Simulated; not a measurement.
# A breaking trace: C4, between Ag (111) faces with pyramids, part 4 of 5

Wanted: the geometry, energy and conductance at each step of a pull.

DFT PBE, plane waves, PAW; relaxation of a junction, electrodes held but for their tips (the session's first sound run).

So far, conductance of the junction (G₀): step 3 (transmission between the leads, displacement 0 Å) 0.0242; step 5 (displacement 0.4 Å) 0.0178.

## (7) Transmission, displacement 0.8 Å

This step: DFT PBE, plane waves, PAW; transmission of a junction between electrodes.

The transmission is computed for this geometry in the same way.

The input, input.yaml:

```yaml
crystal:
  lattice:
    - [8.8034794258, 0.0, 0.0]
    - [4.4017397129, 7.6240368244, 0.0]
    - [0.0, 0.0, 30.0575920478]
  atoms:
    - { symbol: Ag, position: [0.722222222, 0.722222222, 0.0] }
    - { symbol: Ag, position: [0.722222222, 0.055555556, 0.0] }
    - { symbol: Ag, position: [0.722222222, 0.388888889, 0.0] }
    - { symbol: Ag, position: [0.055555556, 0.722222222, 0.0] }
    - { symbol: Ag, position: [0.0555555557, 0.0555555557, 0.0] }
    - { symbol: Ag, position: [0.0555555557, 0.3888888887, 0.0] }
    - { symbol: Ag, position: [0.388888889, 0.722222222, 0.0] }
    - { symbol: Ag, position: [0.3888888887, 0.0555555557, 0.0] }
    - { symbol: Ag, position: [0.388888889, 0.388888889, 0.0] }
    - { symbol: Ag, position: [0.8333333333, 0.8333333333, 0.079713758] }
    - { symbol: Ag, position: [0.833333333, 0.166666667, 0.079713758] }
    - { symbol: Ag, position: [0.833333333, 0.5, 0.079713758] }
    - { symbol: Ag, position: [0.166666667, 0.833333333, 0.079713758] }
    - { symbol: Ag, position: [0.1666666667, 0.1666666667, 0.079713758] }
    - { symbol: Ag, position: [0.166666667, 0.5, 0.079713758] }
    - { symbol: Ag, position: [0.5, 0.833333333, 0.079713758] }
    - { symbol: Ag, position: [0.5, 0.166666667, 0.079713758] }
    - { symbol: Ag, position: [0.5, 0.5, 0.079713758] }
    - { symbol: Ag, position: [0.9444444443, 0.9444444443, 0.159427516] }
    - { symbol: Ag, position: [0.944444444, 0.277777778, 0.159427516] }
    - { symbol: Ag, position: [0.9444444443, 0.6111111113, 0.159427516] }
    - { symbol: Ag, position: [0.277777778, 0.944444444, 0.159427516] }
    - { symbol: Ag, position: [0.277777778, 0.277777778, 0.159427516] }
    - { symbol: Ag, position: [0.277777778, 0.611111111, 0.159427516] }
    - { symbol: Ag, position: [0.6111111113, 0.9444444443, 0.159427516] }
    - { symbol: Ag, position: [0.611111111, 0.277777778, 0.159427516] }
    - { symbol: Ag, position: [0.611111111, 0.611111111, 0.159427516] }
    - { symbol: Ag, position: [0.3938017581, 0.3938017581, 0.2381219612] }
    - { symbol: Ag, position: [0.7123964839, 0.3938017581, 0.2381219612] }
    - { symbol: Ag, position: [0.3938017581, 0.7123964839, 0.2381219612] }
    - { symbol: Ag, position: [0.5, 0.5, 0.3254976314] }
    - { symbol: C, position: [0.5, 0.5, 0.3956041311] }
    - { symbol: C, position: [0.5, 0.5, 0.4374316366] }
    - { symbol: C, position: [0.5, 0.5, 0.4828546054] }
    - { symbol: C, position: [0.5, 0.5, 0.5246821109] }
    - { symbol: Ag, position: [0.5, 0.5, 0.5947886106] }
    - { symbol: Ag, position: [0.6061982419, 0.6061982419, 0.6821642808] }
    - { symbol: Ag, position: [0.2876035161, 0.6061982419, 0.6821642808] }
    - { symbol: Ag, position: [0.6061982419, 0.2876035161, 0.6821642808] }
    - { symbol: Ag, position: [0.388888889, 0.388888889, 0.760858726] }
    - { symbol: Ag, position: [0.388888889, 0.722222222, 0.760858726] }
    - { symbol: Ag, position: [0.3888888887, 0.0555555557, 0.760858726] }
    - { symbol: Ag, position: [0.722222222, 0.388888889, 0.760858726] }
    - { symbol: Ag, position: [0.722222222, 0.722222222, 0.760858726] }
    - { symbol: Ag, position: [0.722222222, 0.055555556, 0.760858726] }
    - { symbol: Ag, position: [0.0555555557, 0.3888888887, 0.760858726] }
    - { symbol: Ag, position: [0.055555556, 0.722222222, 0.760858726] }
    - { symbol: Ag, position: [0.0555555557, 0.0555555557, 0.760858726] }
    - { symbol: Ag, position: [0.5, 0.5, 0.840572484] }
    - { symbol: Ag, position: [0.5, 0.833333333, 0.840572484] }
    - { symbol: Ag, position: [0.5, 0.166666667, 0.840572484] }
    - { symbol: Ag, position: [0.833333333, 0.5, 0.840572484] }
    - { symbol: Ag, position: [0.8333333333, 0.8333333333, 0.840572484] }
    - { symbol: Ag, position: [0.833333333, 0.166666667, 0.840572484] }
    - { symbol: Ag, position: [0.166666667, 0.5, 0.840572484] }
    - { symbol: Ag, position: [0.166666667, 0.833333333, 0.840572484] }
    - { symbol: Ag, position: [0.1666666667, 0.1666666667, 0.840572484] }
    - { symbol: Ag, position: [0.611111111, 0.611111111, 0.920286242] }
    - { symbol: Ag, position: [0.6111111113, 0.9444444443, 0.920286242] }
    - { symbol: Ag, position: [0.611111111, 0.277777778, 0.920286242] }
    - { symbol: Ag, position: [0.9444444443, 0.6111111113, 0.920286242] }
    - { symbol: Ag, position: [0.9444444443, 0.9444444443, 0.920286242] }
    - { symbol: Ag, position: [0.944444444, 0.277777778, 0.920286242] }
    - { symbol: Ag, position: [0.277777778, 0.611111111, 0.920286242] }
    - { symbol: Ag, position: [0.277777778, 0.944444444, 0.920286242] }
    - { symbol: Ag, position: [0.277777778, 0.277777778, 0.920286242] }
kpoints:
  mp_grid: { grid: [4, 4, 1] }
scf:
  occupations: { method: fermi_dirac, width: 0.1 }
hamiltonian:
  xc: pbe
output:
  transmission:
    leads: [[57, 0]]
    e_range: [-0.42, 0.42]
    de: 0.035
    kmesh: [4, 4]
  write_potential: true
  write_density: true
  volumetric_format: npy
```

Started as:

```
> dft run input.yaml --threads 16 --pin off --max-ram 61440MiB --backend cuda --events-out ev --progress --plain --runs-dir out --max-vram 78GiB
```

Numbers of over 12 decimals in the logs are rounded to 6 here.

The log of the run:

```text
[...]
Crystal: 66 atoms, lattice volume = 2017.407 Å³
Basis set: ecut = 420 eV, 39455 PW (Γ)
Bands: 717, of which v1, the nominal top of the filled ones, is band 597 counted from 1 (596 counted from 0)
Symmetry: 12 space group operations
[...]
k-points: 4 of 16
[...]
transmission: 152 of 152 steps passed
[...]
SCF converged after 16 iterations
[...]
--- Transmission ---
  basis      : 583 plane waves across, 38 finite elements along
  points     : 4, standing for a mesh of 4 x 4
  on the GPU : 4 of these points
[...]
filled         : 7.6 meV over the level at which it is neutral
    channels       : 7.687500e0 a spin
[...]
junction   : crystal 0 to crystal 0, -0.50 to 27.16 Å
    transmission   : 1.069404e-2 a spin
[...]
resistance     : 6.9690e-1 Ω µm² beyond half of each lead's own
```

Run time: 51 s. Hardware: 1 × NVIDIA GB200 with 16 threads of Arm Neoverse V2, shared host; peak memory 5.8 GiB.

The conductance is 0.0124 G₀. The conductance is 0.70 times that of the last run that gave one. The lead's Hamiltonian steps by 33.8 meV, which the program calls too much for a lead. The largest term of the program's error estimate is 55 %, from the steps of its leads' Hamiltonians or their offsets.

## (8) Relaxing the junction, displacement 1.2 Å

This step: DFT PBE, plane waves, PAW; relaxation of a junction, electrodes held but for their tips.

The electrodes are moved to a displacement of 1.2 Å, starting from the last relaxed geometry, with the added length put in thirds behind each tip atom and into one gap between the tips; the free atoms then relax.

The cell differs from the one that the last finished run ended in (c 30.058 → 30.458 Å).

The input, input.yaml:

```yaml
crystal:
  lattice:
    - [8.8034794258, 0.0, 0.0]
    - [4.4017397129, 7.6240368244, 0.0]
    - [0.0, 0.0, 30.4575920478]
  atoms:
    - { symbol: Ag, position: [0.722222222, 0.722222222, 0.0] }
    - { symbol: Ag, position: [0.722222222, 0.055555556, 0.0] }
    - { symbol: Ag, position: [0.722222222, 0.388888889, 0.0] }
    - { symbol: Ag, position: [0.055555556, 0.722222222, 0.0] }
    - { symbol: Ag, position: [0.055555556, 0.055555556, 0.0] }
    - { symbol: Ag, position: [0.055555556, 0.388888889, 0.0] }
    - { symbol: Ag, position: [0.388888889, 0.722222222, 0.0] }
    - { symbol: Ag, position: [0.388888889, 0.055555556, 0.0] }
    - { symbol: Ag, position: [0.388888889, 0.388888889, 0.0] }
    - { symbol: Ag, position: [0.833333333, 0.833333333, 0.078666876] }
    - { symbol: Ag, position: [0.833333333, 0.166666667, 0.078666876] }
    - { symbol: Ag, position: [0.833333333, 0.5, 0.078666876] }
    - { symbol: Ag, position: [0.166666667, 0.833333333, 0.078666876] }
    - { symbol: Ag, position: [0.166666667, 0.166666667, 0.078666876] }
    - { symbol: Ag, position: [0.166666667, 0.5, 0.078666876] }
    - { symbol: Ag, position: [0.5, 0.833333333, 0.078666876] }
    - { symbol: Ag, position: [0.5, 0.166666667, 0.078666876] }
    - { symbol: Ag, position: [0.5, 0.5, 0.078666876] }
    - { symbol: Ag, position: [0.944444444, 0.944444444, 0.157333752] }
    - { symbol: Ag, position: [0.944444444, 0.277777778, 0.157333752] }
    - { symbol: Ag, position: [0.944444444, 0.611111111, 0.157333752] }
    - { symbol: Ag, position: [0.277777778, 0.944444444, 0.157333752] }
    - { symbol: Ag, position: [0.277777778, 0.277777778, 0.157333752] }
    - { symbol: Ag, position: [0.277777778, 0.611111111, 0.157333752] }
    - { symbol: Ag, position: [0.611111111, 0.944444444, 0.157333752] }
    - { symbol: Ag, position: [0.611111111, 0.277777778, 0.157333752] }
    - { symbol: Ag, position: [0.611111111, 0.611111111, 0.157333752] }
    - { symbol: Ag, position: [0.393801758, 0.393801758, 0.234994702] }
    - { symbol: Ag, position: [0.712396484, 0.393801758, 0.234994702] }
    - { symbol: Ag, position: [0.393801758, 0.712396484, 0.234994702] }
    - { symbol: Ag, position: [0.5, 0.5, 0.325600538] }
    - { symbol: C, position: [0.5, 0.5, 0.394786328] }
    - { symbol: C, position: [0.5, 0.5, 0.436064512] }
    - { symbol: C, position: [0.5, 0.5, 0.485268612] }
    - { symbol: C, position: [0.5, 0.5, 0.526546796] }
    - { symbol: Ag, position: [0.5, 0.5, 0.595732586] }
    - { symbol: Ag, position: [0.606198242, 0.606198242, 0.686338422] }
    - { symbol: Ag, position: [0.287603516, 0.606198242, 0.686338422] }
    - { symbol: Ag, position: [0.606198242, 0.287603516, 0.686338422] }
    - { symbol: Ag, position: [0.388888889, 0.388888889, 0.763999372] }
    - { symbol: Ag, position: [0.388888889, 0.722222222, 0.763999372] }
    - { symbol: Ag, position: [0.388888889, 0.055555556, 0.763999372] }
    - { symbol: Ag, position: [0.722222222, 0.388888889, 0.763999372] }
    - { symbol: Ag, position: [0.722222222, 0.722222222, 0.763999372] }
    - { symbol: Ag, position: [0.722222222, 0.055555556, 0.763999372] }
    - { symbol: Ag, position: [0.055555556, 0.388888889, 0.763999372] }
    - { symbol: Ag, position: [0.055555556, 0.722222222, 0.763999372] }
    - { symbol: Ag, position: [0.055555556, 0.055555556, 0.763999372] }
    - { symbol: Ag, position: [0.5, 0.5, 0.842666248] }
    - { symbol: Ag, position: [0.5, 0.833333333, 0.842666248] }
    - { symbol: Ag, position: [0.5, 0.166666667, 0.842666248] }
    - { symbol: Ag, position: [0.833333333, 0.5, 0.842666248] }
    - { symbol: Ag, position: [0.833333333, 0.833333333, 0.842666248] }
    - { symbol: Ag, position: [0.833333333, 0.166666667, 0.842666248] }
    - { symbol: Ag, position: [0.166666667, 0.5, 0.842666248] }
    - { symbol: Ag, position: [0.166666667, 0.833333333, 0.842666248] }
    - { symbol: Ag, position: [0.166666667, 0.166666667, 0.842666248] }
    - { symbol: Ag, position: [0.611111111, 0.611111111, 0.921333124] }
    - { symbol: Ag, position: [0.611111111, 0.944444444, 0.921333124] }
    - { symbol: Ag, position: [0.611111111, 0.277777778, 0.921333124] }
    - { symbol: Ag, position: [0.944444444, 0.611111111, 0.921333124] }
    - { symbol: Ag, position: [0.944444444, 0.944444444, 0.921333124] }
    - { symbol: Ag, position: [0.944444444, 0.277777778, 0.921333124] }
    - { symbol: Ag, position: [0.277777778, 0.611111111, 0.921333124] }
    - { symbol: Ag, position: [0.277777778, 0.944444444, 0.921333124] }
    - { symbol: Ag, position: [0.277777778, 0.277777778, 0.921333124] }
kpoints:
  mp_grid: { grid: [2, 2, 1] }
scf:
  occupations: { method: fermi_dirac, width: 0.1 }
hamiltonian:
  xc: pbe
relax:
  constraints:
    - { sites: [0, 1, 2, 3, 4, 5, 6, 7, 8, 9, 10, 11, 12, 13, 14, 15, 16, 17, 18, 19, 20, 21, 22, 23, 24, 25, 26, 39, 40, 41, 42, 43, 44, 45, 46, 47, 48, 49, 50, 51, 52, 53, 54, 55, 56, 57, 58, 59, 60, 61, 62, 63, 64, 65] }
  f_tol: 0.05
  max_steps: 45
```

The log of the run:

```text
[...]
Crystal: 66 atoms, lattice volume = 2044.254 Å³
Basis set: ecut = 420 eV, 39947 PW (Γ), exchange–correlation on 120×120×432 points (8 copies of the dense FFT grid, shifted against one another)
Bands: 717, of which v1, the nominal top of the filled ones, is band 597 counted from 1 (596 counted from 0)
Symmetry: 12 space group operations
[...]
k-points: 2 of 4
[...]
- { symbol: Ag, position: [0.833333, 0.833333, 0.078667] }
[...]
- { symbol: C, position: [0.5, 0.500000, 0.396944] }
    - { symbol: C, position: [0.5, 0.500000, 0.438230] }
    - { symbol: C, position: [0.5, 0.500000, 0.483103] }
    - { symbol: C, position: [0.5, 0.500000, 0.524389] }
[...]
- { symbol: Ag, position: [0.944444, 0.277777778, 0.921333124] }
    - { symbol: Ag, position: [0.277778, 0.611111111, 0.921333124] }
    - { symbol: Ag, position: [0.277777778, 0.944444444, 0.921333124] }
    - { symbol: Ag, position: [0.277778, 0.277777778, 0.921333124] }
[key lines of the parts left out:]
SCF converged after 5 iterations
```

Wall time 6.2 s (1 × NVIDIA GB200 with 16 threads); peak memory 1.7 GiB; 16 s of CPU time.

Step by step:

```
step  energy less that of the first step (eV)  largest force component (eV/Å)
   1                                   0.0000                          3.4077
   2                                  -0.2457                          1.9653
   3                                  -0.2853                          1.0272
   4                                  -0.2934                          0.0474
   5                                  -0.2934                          0.0637
   6                                  -0.2935                          0.0041
```

The run keeps the 12 symmetry operations that it works with, so distortions that break them were not tested.

The atoms that moved most (Å):

```
atom     dx      dy      dz  length
 C33  0.000   0.000   0.066   0.066
 C34  0.000   0.000  -0.066   0.066
 C32  0.000   0.000   0.066   0.066
 C35  0.000   0.000  -0.066   0.066
Ag36  0.000   0.000  -0.062   0.062
Ag31  0.000   0.000   0.062   0.062
Ag38  0.002  -0.001  -0.006   0.007
Ag39  0.000   0.003  -0.006   0.007
```

The largest force component on a free atom ends at 0.004 eV/Å, under the limit of 0.05. The apex atoms end 8.10 Å apart, and their nearest bridge atoms lie at 2.11 Å (Ag–C) and 2.11 Å (Ag–C).

## (9) The open system, displacement 1.2 Å

This step: DFT PBE, plane waves, PAW; transmission of a junction between electrodes.

The transmission is computed for this geometry in the same way.

The input, input.yaml:

```yaml
crystal:
  lattice:
    - [8.8034794258, 0.0, 0.0]
    - [4.4017397129, 7.6240368244, 0.0]
    - [0.0, 0.0, 30.4575920478]
  atoms:
    - { symbol: Ag, position: [0.722222222, 0.722222222, 0.0] }
    - { symbol: Ag, position: [0.722222222, 0.055555556, 0.0] }
    - { symbol: Ag, position: [0.722222222, 0.388888889, 0.0] }
    - { symbol: Ag, position: [0.055555556, 0.722222222, 0.0] }
    - { symbol: Ag, position: [0.0555555557, 0.0555555557, 0.0] }
    - { symbol: Ag, position: [0.0555555557, 0.3888888887, 0.0] }
    - { symbol: Ag, position: [0.388888889, 0.722222222, 0.0] }
    - { symbol: Ag, position: [0.3888888887, 0.0555555557, 0.0] }
    - { symbol: Ag, position: [0.388888889, 0.388888889, 0.0] }
    - { symbol: Ag, position: [0.8333333333, 0.8333333333, 0.078666876] }
    - { symbol: Ag, position: [0.833333333, 0.166666667, 0.078666876] }
    - { symbol: Ag, position: [0.833333333, 0.5, 0.078666876] }
    - { symbol: Ag, position: [0.166666667, 0.833333333, 0.078666876] }
    - { symbol: Ag, position: [0.1666666667, 0.1666666667, 0.078666876] }
    - { symbol: Ag, position: [0.166666667, 0.5, 0.078666876] }
    - { symbol: Ag, position: [0.5, 0.833333333, 0.078666876] }
    - { symbol: Ag, position: [0.5, 0.166666667, 0.078666876] }
    - { symbol: Ag, position: [0.5, 0.5, 0.078666876] }
    - { symbol: Ag, position: [0.9444444443, 0.9444444443, 0.157333752] }
    - { symbol: Ag, position: [0.944444444, 0.277777778, 0.157333752] }
    - { symbol: Ag, position: [0.9444444443, 0.6111111113, 0.157333752] }
    - { symbol: Ag, position: [0.277777778, 0.944444444, 0.157333752] }
    - { symbol: Ag, position: [0.277777778, 0.277777778, 0.157333752] }
    - { symbol: Ag, position: [0.277777778, 0.611111111, 0.157333752] }
    - { symbol: Ag, position: [0.6111111113, 0.9444444443, 0.157333752] }
    - { symbol: Ag, position: [0.611111111, 0.277777778, 0.157333752] }
    - { symbol: Ag, position: [0.611111111, 0.611111111, 0.157333752] }
    - { symbol: Ag, position: [0.3939732775, 0.3939732775, 0.2351981424] }
    - { symbol: Ag, position: [0.712053445, 0.3939732775, 0.2351981424] }
    - { symbol: Ag, position: [0.3939732775, 0.712053445, 0.2351981424] }
    - { symbol: Ag, position: [0.5, 0.5, 0.3276517574] }
    - { symbol: C, position: [0.5, 0.5, 0.3969437569] }
    - { symbol: C, position: [0.5, 0.5, 0.4382304884] }
    - { symbol: C, position: [0.5, 0.5, 0.4831026356] }
    - { symbol: C, position: [0.5, 0.5, 0.5243893671] }
    - { symbol: Ag, position: [0.5, 0.5, 0.5936813666] }
    - { symbol: Ag, position: [0.6060267225, 0.6060267225, 0.6861349816] }
    - { symbol: Ag, position: [0.287946555, 0.6060267225, 0.6861349816] }
    - { symbol: Ag, position: [0.6060267225, 0.287946555, 0.6861349816] }
    - { symbol: Ag, position: [0.388888889, 0.388888889, 0.763999372] }
    - { symbol: Ag, position: [0.388888889, 0.722222222, 0.763999372] }
    - { symbol: Ag, position: [0.3888888887, 0.0555555557, 0.763999372] }
    - { symbol: Ag, position: [0.722222222, 0.388888889, 0.763999372] }
    - { symbol: Ag, position: [0.722222222, 0.722222222, 0.763999372] }
    - { symbol: Ag, position: [0.722222222, 0.055555556, 0.763999372] }
    - { symbol: Ag, position: [0.0555555557, 0.3888888887, 0.763999372] }
    - { symbol: Ag, position: [0.055555556, 0.722222222, 0.763999372] }
    - { symbol: Ag, position: [0.0555555557, 0.0555555557, 0.763999372] }
    - { symbol: Ag, position: [0.5, 0.5, 0.842666248] }
    - { symbol: Ag, position: [0.5, 0.833333333, 0.842666248] }
    - { symbol: Ag, position: [0.5, 0.166666667, 0.842666248] }
    - { symbol: Ag, position: [0.833333333, 0.5, 0.842666248] }
    - { symbol: Ag, position: [0.8333333333, 0.8333333333, 0.842666248] }
    - { symbol: Ag, position: [0.833333333, 0.166666667, 0.842666248] }
    - { symbol: Ag, position: [0.166666667, 0.5, 0.842666248] }
    - { symbol: Ag, position: [0.166666667, 0.833333333, 0.842666248] }
    - { symbol: Ag, position: [0.1666666667, 0.1666666667, 0.842666248] }
    - { symbol: Ag, position: [0.611111111, 0.611111111, 0.921333124] }
    - { symbol: Ag, position: [0.6111111113, 0.9444444443, 0.921333124] }
    - { symbol: Ag, position: [0.611111111, 0.277777778, 0.921333124] }
    - { symbol: Ag, position: [0.9444444443, 0.6111111113, 0.921333124] }
    - { symbol: Ag, position: [0.9444444443, 0.9444444443, 0.921333124] }
    - { symbol: Ag, position: [0.944444444, 0.277777778, 0.921333124] }
    - { symbol: Ag, position: [0.277777778, 0.611111111, 0.921333124] }
    - { symbol: Ag, position: [0.277777778, 0.944444444, 0.921333124] }
    - { symbol: Ag, position: [0.277777778, 0.277777778, 0.921333124] }
kpoints:
  mp_grid: { grid: [4, 4, 1] }
scf:
  occupations: { method: fermi_dirac, width: 0.1 }
hamiltonian:
  xc: pbe
output:
  transmission:
    leads: [[57, 0]]
    e_range: [-0.42, 0.42]
    de: 0.035
    kmesh: [4, 4]
  write_potential: true
  write_density: true
  volumetric_format: npy
```

The log of the run:

```text
[...]
Crystal: 66 atoms, lattice volume = 2044.254 Å³
Basis set: ecut = 420 eV, 39947 PW (Γ)
Bands: 717, of which v1, the nominal top of the filled ones, is band 597 counted from 1 (596 counted from 0)
Symmetry: 12 space group operations
[...]
k-points: 4 of 16
[...]
transmission: 152 of 152 steps passed
[...]
SCF converged after 18 iterations
[...]
--- Transmission ---
  basis      : 583 plane waves across, 38 finite elements along
  points     : 4, standing for a mesh of 4 x 4
  on the GPU : 4 of these points
[...]
filled         : 7.6 meV over the level at which it is neutral
    channels       : 7.687500e0 a spin
[...]
junction   : crystal 0 to crystal 0, -0.50 to 27.56 Å
    transmission   : 6.279600e-3 a spin
[...]
resistance     : 1.1340e0 Ω µm² beyond half of each lead's own
```

Run time: 56 s. Hardware: 1 × NVIDIA GB200 with 16 threads; peak memory 6.1 GiB; 7 min of CPU time.

The conductance is 0.00763 G₀; the transmission at the nearest energy alone would give 0.00628 G₀, so T(E) varies within the thermal window. The conductance is 0.61 times that of the last run that gave one. The lead's Hamiltonian steps by 33.8 meV, which the program calls too much for a lead. The largest term of the program's error estimate is 64 %, from the steps of its leads' Hamiltonians or their offsets.

(Continued in part 5 of 5.)

[Logs are printed without paths, hosts, clocks, repeated set-up lines and the standing remarks that a program may print on its own settings, such as how far it seeks lower states.]

[Hosts, paths, dates, database ids (printed as entryN), source tags and the programs' standing remarks are cut or masked in the printed files.]
